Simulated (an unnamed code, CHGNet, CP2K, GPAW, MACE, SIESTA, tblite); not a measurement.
# GPAW runs on random start for liquid PbCl2 at 800 K (105 atoms), part 2 of 2

Wanted: GPAW inputs and outputs for random start for liquid PbCl2 at 800 K (105 atoms), checked against a plane-wave reference.

Program: GPAW 26.7.0; the method stands at each step. Banners, paths, timers and routine set-up lines are dropped from the logs unmarked, and long logs keep their key lines alone; longer cuts are marked.

So far. Step 3 (LDA, LCAO dzp, h 0.2 Å): Against the first run (14 %), the force difference from the reference is 6.0 % (25 SCF steps against 40); another functional landing nearer a PBE reference means that errors partly cancel. Step 4 (PBE, LCAO sz(dzp), h 0.2 Å): Against the first run (14 %), the force difference from the reference is 50 %, with 595 basis functions against 1715: the smaller basis costs accuracy.

## 5. PBE, LCAO dzp, h 0.15 Å

Method: Kohn-Sham DFT, PBE, PAW, atomic orbitals (dzp).

File run.py:

```python
import numpy as np
from ase.io import read
from gpaw import GPAW, FermiDirac
from ase.parallel import parprint as print

atoms = read("structure.xyz")
atoms.calc = GPAW(
    mode="lcao",
    basis="dzp",
    h=0.15,
    xc="PBE",
    kpts={"size": (1, 1, 1), "gamma": True},
    occupations=FermiDirac(0.05),
    maxiter=200,
    symmetry={"point_group": False},
    txt="gpaw.txt",
)
energy = atoms.get_potential_energy(force_consistent=True)
forces = atoms.get_forces()
print(f"energy {energy:.6f} eV")
print("forces (eV/A)")
for i, (a, f) in enumerate(zip(atoms, forces)):
    print(f"{i:4d} {a.symbol:2s} {f[0]:10.5f} {f[1]:10.5f} {f[2]:10.5f}")
print(f"Fermi level {atoms.calc.get_fermi_level():.4f} eV")
for k in range(len(atoms.calc.get_ibz_k_points())):
    for s in range(atoms.calc.get_number_of_spins()):
        e = atoms.calc.get_eigenvalues(kpt=k, spin=s)
        n = np.searchsorted(e, atoms.calc.get_fermi_level())
        print(f"k {k} spin {s} levels about the Fermi level:", np.round(e[max(n - 6, 0):n], 4).tolist(), "|", np.round(e[n:n + 6], 4).tolist())
```

File structure.xyz:

```xyz
105
Lattice="14.87370 0.00000 0.00000 0.00000 14.87370 0.00000 0.00000 0.00000 14.87370" Properties=species:S:1:pos:R:3 pbc="T T T"
[... 105 atom lines left out: the same atoms as in the first run ...]
```

On the command line:

```sh
$ OMP_NUM_THREADS=1 python run.py > output.txt
```

The log of the run:

```text
energy -270.892445 eV
forces (eV/A)
   0 Pb    2.57804   -2.96965   -1.27285
   1 Pb    5.41835    1.71527    0.07825
   2 Pb    0.63553    0.73274    1.75296
   3 Pb    0.47733   -0.11312   -0.78949
   4 Pb   -3.26848    2.88165    2.24573
   5 Pb   -0.05161   -2.99619    0.98194
   6 Pb    0.87319   -0.11475   -0.30760
   7 Pb   -3.75214    0.56328    1.60459
   8 Pb    1.01155   -0.56519    2.76738
   9 Pb    0.49827   -1.74734   -1.42032
  10 Pb   -1.26386    0.67949   -1.20262
  11 Pb    0.56180   -0.19651    0.45462
[...]
100 Cl   -1.95200    1.40705   -1.32617
 101 Cl    2.28474   -0.45894    0.38451
 102 Cl   -0.83990    0.18242    0.97542
 103 Cl    0.98312    1.16493    2.25519
 104 Cl    0.47493    0.60909    0.69938
Fermi level 2.8100 eV
k 0 spin 0 levels about the Fermi level: [2.6676, 2.7212, 2.7315, 2.7564, 2.7702, 2.8034] | [2.843, 2.8932, 3.0626, 3.2402, 3.3479, 3.4545]
```

gpaw.txt:

```text
Input parameters:
  mode=LCAO(),
  basis={'default': 'dzp'},
  h=0.15,
  kpts=MonkhorstPack(size=(1, 1, 1), gamma=True),
  maxiter=200,
  occupations=Occupations(name='fermi-dirac', width=0.05, fixmagmom=False),
  symmetry=Symmetry(point_group=False),
  xc=XC(name='PBE')
[... lines left out ...]
  Fermi-Dirac:
[... lines left out ...]
convergence criteria:
- Maximum [total energy] change in last 3 cyles: 0.0005 eV / valence electron
[... lines left out ...]
Converged in 33 steps
[... lines left out ...]
  Free energy:    -270.892445
[... lines left out ...]
Fermi level: 2.810
[... lines left out ...]
|          0 |       -16.934 |     2.000 |
|        ... |               |           |
|        483 |         2.632 |     1.945 |
|        484 |         2.658 |     1.909 |
[...]
|        498 |         3.524 |     0.000 |
|        ... |               |           |
|        591 |         8.976 |     0.000 |
Gap: 0.040 eV
Transition (v -> c):
  (s=0, k=0, n=490, [0.00, 0.00, 0.00]) -> (s=0, k=0, n=491, [0.00, 0.00, 0.00])
No difference between direct/indirect transitions
```

Against the reference:

```
r.m.s. force component                          : 1.475 eV/Å
r.m.s. difference of force components           : 186.3 meV/Å
longest difference of force vectors             : 551.3 meV/Å
force difference over r.m.s. force              : 14.1 %
slope of forces against the reference's         : 1.113
correlation of force components                 : 0.9972
energy less the same-level run's                : -37.13 meV/atom
r.m.s. force difference from the same-level run : 11.36 meV/Å
```

Against the first run (14 %), the force difference from the reference is 14 %: the change moves forces by 11 meV/Å r.m.s., so most of the difference comes from elsewhere.

## 6. Side by side

Differences are against the plane-wave reference, forces as r.m.s. over components; share is that over the reference's r.m.s. force, slope the least-squares factor from reference forces to these. Total energies of different programs have different zeros and aren't compared.

```csv
run,"Δ force, r.m.s. (meV/Å)",share (%),slope,cores,CPU time,memory (GiB)
reference,-,-,-,4,9.7 min,4.7
"GPAW PBE, LCAO dzp, h 0.2 Å",186,14.1,1.113,1,-,-
"GPAW LDA, LCAO dzp, h 0.2 Å",79.6,6.02,1.009,1,-,-
"GPAW PBE, LCAO sz(dzp), h 0.2 Å (coarse)",656,49.7,1.370,1,-,-
"GPAW PBE, LCAO dzp, h 0.15 Å",186,14.1,1.113,1,-,-
```

Rows marked coarse were listed beforehand as settings not expected to be converged; some can still land near the reference.

CPU time is summed over cores on a shared host, where runs went side by side, so it is rough. Memory under MPI is the largest rank's times the ranks.

Within one program, basis, potentials and functional, energies share a zero. Each run against its twin at the usual cutoff or grid and solver:

```csv
run,twin,Δ energy (meV/atom),"Δ force, r.m.s. (meV/Å)"
"GPAW PBE, LCAO dzp, h 0.15 Å","LCAO dzp, h 0.2 Å",-37.1,11.4
```

A second geometry, displaced anew (every atom was moved at random, 0.08 Å r.m.s. a Cartesian component), gives an energy difference that all programs can be tested on. The reference puts it at 38.95 meV/atom.

```csv
run,energy less the first geometry's (meV/atom),error (meV/atom),force share at the second geometry (%)
"GPAW PBE, LCAO dzp, h 0.2 Å",40.87,1.92,11.8
"GPAW LDA, LCAO dzp, h 0.2 Å",39.49,0.537,5.17
"GPAW PBE, LCAO sz(dzp), h 0.2 Å",47.84,8.89,42.1
"GPAW PBE, LCAO dzp, h 0.15 Å",40.93,1.98,11.7
```

## 7. Results

| Quantity | Value |
| --- | --- |
| nearest in forces | GPAW LDA, LCAO dzp, h 0.2 Å, 6.0 % |

In words: The PBE runs in local orbitals, coarse settings apart, differ by 14 % in each run; basis, grid and potentials can all enter. Rows with another functional or a dispersion term differ by 6.0 % (GPAW LDA, LCAO dzp, h 0.2 Å), which mixes the change of model with differences of basis and potentials. Runs with settings chosen to be coarse differ by 50 % (GPAW PBE, LCAO sz(dzp), h 0.2 Å), their programs' other errors included. GPAW PBE, LCAO sz(dzp), h 0.2 Å stiffens the forces by a factor of 1.37 while following their directions (correlation 0.972); the slopes of the 4 GPAW runs lie between 1.01 and 1.37. The energy difference between the two geometries, 39.0 meV/atom in the reference, is met best by GPAW LDA, LCAO dzp, h 0.2 Å (+0.537) and worst by GPAW PBE, LCAO sz(dzp), h 0.2 Å (coarse) (+8.89). The reference's pressure of 7.2 GPa belongs to a cell and atoms that aren't relaxed at this level. The electronic-structure runs sample only Γ, in a cell whose shortest periodic width is 15 Å, which is coarse for a cell with partly filled levels. Spin–orbit coupling is left out, which matters for the levels of the heavy elements.

[Also dropped from logs without a mark: logging warnings of Python, and SIESTA's first energy breakdown and zero terms.]

[Logs are printed without paths, hosts, clocks, repeated set-up lines and the standing remarks that a program may print on its own settings, such as how far it seeks lower states.]

[Hosts, paths, dates, database ids (printed as entryN), source tags and the programs' standing remarks are cut or masked in the printed files.]
